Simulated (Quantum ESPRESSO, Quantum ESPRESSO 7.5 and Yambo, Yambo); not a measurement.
# Quasiparticle gap of InS (GaSe-type monolayer) in Yambo

Wanted: ground state, empty states, screening and self-energy for InS (GaSe-type monolayer).

Calculated with Quantum ESPRESSO 7.5 and Yambo 5.3.0; PBE and many-body steps on it, plane waves.

Report form: the programs' logs are mostly left out.

## 1. Starting point

The cell holds 4 atoms: 2 In and 2 S. Its edges and angles: a = 3.924 Å, b = 3.924 Å, c = 19.000 Å, α = 90.0°, β = 90.0°, γ = 120.0°. Vacuum lies along c.

The structure was relaxed with PBE. The runs that relaxed it are not among those shown.

## 2. Ground state

This step: Quantum ESPRESSO 7.5; DFT, PBE, plane waves, norm-conserving pseudopotentials.

The ground-state density comes first.

Input file pw.in:

```
&control
  calculation = 'scf'
  prefix = 'x'
  outdir = 'o'
  pseudo_dir = 'pseudo'
/
&system
  ibrav = 0
  nat = 4
  ntyp = 2
  ecutwfc = 80.0
  nbnd = 33
  force_symmorphic = .true.
/
&electrons
  conv_thr = 1e-10
  electron_maxstep = 80
  mixing_beta = 0.5
/
ATOMIC_SPECIES
  In 114.82 In.upf
  S 32.06 S.upf
CELL_PARAMETERS angstrom
  3.9239509501 -0.0000000000 0.0000000000
  -1.9619754750 3.3982412060 0.0000000000
  0.0000000000 0.0000000000 19.0000000000
ATOMIC_POSITIONS crystal
  In 0.3333333333 0.6666666667 0.5743625222
  In 0.3333333333 0.6666666667 0.4256374778
  S 0.6666666667 0.3333333333 0.6362321880
  S 0.6666666667 0.3333333333 0.3637678120
K_POINTS automatic
  9 9 1 0 0 0
```

Command:

```
OMP_NUM_THREADS=1 mpirun -n 8 pw.x -nk 8 -in pw.in > pw.out
```

Run time: 26 s. Hardware: 8 MPI ranks of AMD EPYC 7B13 (Zen 3), shared host; peak memory 1.5 GiB.

This step gave:

```yaml
total_energy: -11457.0917 eV
gap: 1.648 eV
k_of_the_valence_top: 0.1111, 0.1111, 0
k_of_the_conduction_bottom: 0, 0, 0
least_direct_gap: 1.732 eV
```

The gap is indirect, with the least direct gap 0.08 eV higher.

## 3. Bands along the symmetry lines

Levels along a band path, at the cheap level, show where the edges lie and whether the meshes to come will hold them.

Input file pw.in:

```
&control
  calculation = 'bands'
  prefix = 'x'
  outdir = 'o'
  pseudo_dir = 'pseudo'
/
&system
  ibrav = 0
  nat = 4
  ntyp = 2
  ecutwfc = 80.0
  nbnd = 33
  force_symmorphic = .true.
/
&electrons
  conv_thr = 1e-9
  electron_maxstep = 80
  diago_full_acc = .true.
  diago_thr_init = 5e-6
/
ATOMIC_SPECIES
  In 114.82 In.upf
  S 32.06 S.upf
CELL_PARAMETERS angstrom
  3.9239509501 -0.0000000000 0.0000000000
  -1.9619754750 3.3982412060 0.0000000000
  0.0000000000 0.0000000000 19.0000000000
ATOMIC_POSITIONS crystal
  In 0.3333333333 0.6666666667 0.5743625222
  In 0.3333333333 0.6666666667 0.4256374778
  S 0.6666666667 0.3333333333 0.6362321880
  S 0.6666666667 0.3333333333 0.3637678120
K_POINTS crystal
  25
  0.00000000 0.00000000 0.00000000 1
  0.06250000 0.00000000 0.00000000 1
  0.12500000 0.00000000 0.00000000 1
  0.18750000 0.00000000 0.00000000 1
  0.25000000 0.00000000 0.00000000 1
  0.31250000 0.00000000 0.00000000 1
  0.37500000 0.00000000 0.00000000 1
  0.43750000 0.00000000 0.00000000 1
  0.50000000 0.00000000 0.00000000 1
  0.47916667 0.04166667 0.00000000 1
  0.45833333 0.08333333 0.00000000 1
  0.43750000 0.12500000 0.00000000 1
  0.41666666 0.16666666 0.00000000 1
  0.39583333 0.20833333 0.00000000 1
  0.37500000 0.25000000 0.00000000 1
  0.35416666 0.29166666 0.00000000 1
  0.33333333 0.33333333 0.00000000 1
  0.29166666 0.29166666 0.00000000 1
  0.25000000 0.25000000 0.00000000 1
  0.20833333 0.20833333 0.00000000 1
  0.16666666 0.16666666 0.00000000 1
  0.12500000 0.12500000 0.00000000 1
  0.08333333 0.08333333 0.00000000 1
  0.04166667 0.04166667 0.00000000 1
  0.00000000 0.00000000 0.00000000 1
```

Run time: 14 s. Hardware: 8 MPI ranks; peak memory 1.4 GiB; 1.8 min of CPU time.

Numbers from this step:

```
gap                        : 1.650 eV
k of the valence top       : 0.0833, 0.0833, 0
k of the conduction bottom : 0, 0, 0
least direct gap           : 1.732 eV
```

The gap is 1.650 eV, +0.002 eV from the run before at this level.

The electronic bands at the labelled points (eV, zero at the top of the highest filled band):

| point | band 24 | band 25 | band 26 | band 27 | band 28 | band 29 | band 30 | band 31 |
| --- | --- | --- | --- | --- | --- | --- | --- | --- |
| Γ | -0.84 | -0.78 | -0.78 | -0.08 | 1.65 | 3.08 | 5.44 | 5.44 |
| halfway | -1.83 | -1.36 | -1.24 | -0.06 | 2.82 | 3.20 | 5.02 | 5.08 |
| M | -1.80 | -1.64 | -1.61 | -0.80 | 2.39 | 2.61 | 4.42 | 4.85 |
| halfway | -2.39 | -1.98 | -1.46 | -0.80 | 2.76 | 3.09 | 4.66 | 5.00 |
| K | -2.96 | -1.78 | -1.39 | -0.90 | 2.75 | 3.38 | 4.25 | 5.32 |
| halfway | -1.83 | -1.77 | -1.63 | -0.10 | 3.10 | 3.53 | 4.70 | 5.42 |
| Γ | -0.84 | -0.78 | -0.78 | -0.08 | 1.65 | 3.08 | 5.44 | 5.44 |

## 4. Empty states on the mesh, 6×6×1 mesh, 363 bands

The sums over transitions need many empty states on a uniform mesh; this step solves for them.

Input file pw.in:

```
&control
  calculation = 'nscf'
  prefix = 'x'
  outdir = 'o'
  pseudo_dir = 'pseudo'
/
&system
  ibrav = 0
  nat = 4
  ntyp = 2
  ecutwfc = 80.0
  nbnd = 363
  force_symmorphic = .true.
/
&electrons
  conv_thr = 1e-9
  electron_maxstep = 80
  diago_full_acc = .true.
  diago_thr_init = 5e-6
/
ATOMIC_SPECIES
  In 114.82 In.upf
  S 32.06 S.upf
CELL_PARAMETERS angstrom
  3.9239509501 -0.0000000000 0.0000000000
  -1.9619754750 3.3982412060 0.0000000000
  0.0000000000 0.0000000000 19.0000000000
ATOMIC_POSITIONS crystal
  In 0.3333333333 0.6666666667 0.5743625222
  In 0.3333333333 0.6666666667 0.4256374778
  S 0.6666666667 0.3333333333 0.6362321880
  S 0.6666666667 0.3333333333 0.3637678120
K_POINTS automatic
  6 6 1 0 0 0
```

Command:

```
OMP_NUM_THREADS=1 mpirun -n 8 pw.x -nk 4 -in pw.in > pw.out
```

It took 75 s on 8 MPI ranks; peak memory 3.1 GiB; 9.9 min of CPU time.

Numbers from this step:

- gap: 1.649 eV
- k of the valence top: 0, 0.1667, 0
- k of the conduction bottom: 0, 0, 0
- least direct gap: 1.732 eV
- k points computed: 7
- lowest point of the top converged band, above the valence top: 68.2899 eV

On this mesh the gap is 1.649 eV.

## 5. Conversion and set-up

This step: Yambo 5.3.0; conversion and set-up on PBE, plane waves, norm-conserving pseudopotentials.

The states are converted to the many-body program's format and the q mesh is built.

Command:

```
(cd o/x.save; p2y > p2y.log; mv SAVE ../..); yambo > setup.log
```

## 6. Screening and self-energy, 6×6×1 mesh, 183 bands, screening to 108.8 eV

G0W0 replaces the xc potential by the self-energy, built once from these orbitals. Only a window of levels is corrected, while the sums run over the empty bands that the input names.

This step: G0W0 on PBE, plane waves, norm-conserving pseudopotentials.

Input file gw2.in:

```
HF_and_locXC
gw0
dyson
ppa
em1d
rim_cut
rim_w
RandQpts= 3000000
RandGvec= 100 RL
CUTGeo= "slab z"
RandGvecW= 9 RL
EXXRLvcs= 80 Ry
VXCRLvcs= 320 Ry
Chimod= "HARTREE"
% BndsRnXp
 1 | 183 |
%
NGsBlkXp= 8 Ry
% LongDrXp
 1 | 1 | 0 |
%
% GbndRnge
 1 | 183 |
%
DysSolver= "n"
ExtendOut
PPAPntXp= 27.21138 eV
% QPkrange
 2 | 2 | 26 | 29 |
 1 | 1 | 26 | 29 |
%
```

Command:

```
OMP_NUM_THREADS=1 mpirun -n 8 yambo -F gw2.in -J gw2 -C gw2 > gw2.log
```

Numbers from this step:

```
G0W0 gap on the points computed              : 3.202 eV
starting gap on the mesh                     : 1.649 eV
k of the valence top                         : 0, 0.1667, 0
k of the conduction bottom                   : 0, 0, 0
least direct G0W0 gap on the computed points : 3.298 eV
Z at the valence top                         : 0.7721
Z at the conduction bottom                   : 0.7895
```

The gap on the mesh goes from 1.65 eV to 3.20 eV, a correction of +1.55 eV.

Limits: finite bands, cutoff and mesh; no spin-orbit coupling. v1 is the top filled band, c1 the lowest empty one. The levels before and after the correction (eV, zero at the valence-band top of each column):

|  | conduction bottom | valence top |
| --- | --- | --- |
| Kohn-Sham | 1.65 | 0.00 |
| G0W0 | 3.20 | 0.00 |

|  | level | energy (eV) |
| --- | --- | --- |
| Kohn-Sham | Γ v2 | -0.777 |
| Kohn-Sham | Γ v1 | -0.083 |
| Kohn-Sham | Γ c1 | 1.649 |
| Kohn-Sham | Γ c2 | 3.080 |
| Kohn-Sham | (0 0.167 0) v2 | -1.023 |
| Kohn-Sham | (0 0.167 0) v1 | 0.000 |
| Kohn-Sham | (0 0.167 0) c1 | 2.501 |
| Kohn-Sham | (0 0.167 0) c2 | 3.768 |
| G0W0 | Γ v2 | -0.678 |
| G0W0 | Γ v1 | -0.097 |
| G0W0 | Γ c1 | 3.202 |
| G0W0 | Γ c2 | 4.654 |
| G0W0 | (0 0.167 0) v2 | -0.951 |
| G0W0 | (0 0.167 0) v1 | 0.000 |
| G0W0 | (0 0.167 0) c1 | 4.164 |
| G0W0 | (0 0.167 0) c2 | 5.361 |

## 7. Where the time went

Times are wall times on the hardware named with each run, good to a factor of about two.

| step | time | memory (GiB) |
| --- | --- | --- |
| ground state | 26 s | 1.5 |
| bands along the symmetry lines | 14 s | 1.4 |
| empty states on the mesh | 75 s | 3.1 |

## 8. Results

| Quantity | Value |
| --- | --- |
| PBE gap | 1.65 eV, indirect |
| G0W0 gap on the mesh | 3.20 eV |
| GW settings | 6×6×1 mesh, 183 bands, screening to 108.8 eV, Godby-Needs plasmon pole |
| known limits | not at the basis limit; no spin-orbit coupling |

G0W0 moves the gap on the mesh from 1.65 eV to 3.20 eV (+1.55 eV), with Z of 0.77 and 0.79 at the edges. Only 2 of the mesh's irreducible points were corrected, so a valley elsewhere could overtake. The dearest step here is «screening and self-energy». Bands and cutoff are finite, so the gap is not at the basis limit. The miss can reach some tenths of an eV and take either sign; the mesh is an error of its own. In the G0W0 run levels were corrected at 2 k points alone, so a gap called «on the mesh» is the least over those, and an edge elsewhere would be missed. The many-body steps are scalar-relativistic: spin-orbit coupling is not in them.

[Paths, hosts, dates, memory and timing lines, banners, echoed tables and standing remarks are left out of the program output.]

[Logs are printed without paths, hosts, clocks, repeated set-up lines and the standing remarks that a program may print on its own settings, such as how far it seeks lower states.]

[Runs of the session that timed out or met a known fault of the program may be left out.]

[Hosts, paths, dates, database ids (printed as entryN), source tags and the programs' standing remarks are cut or masked in the printed files.]
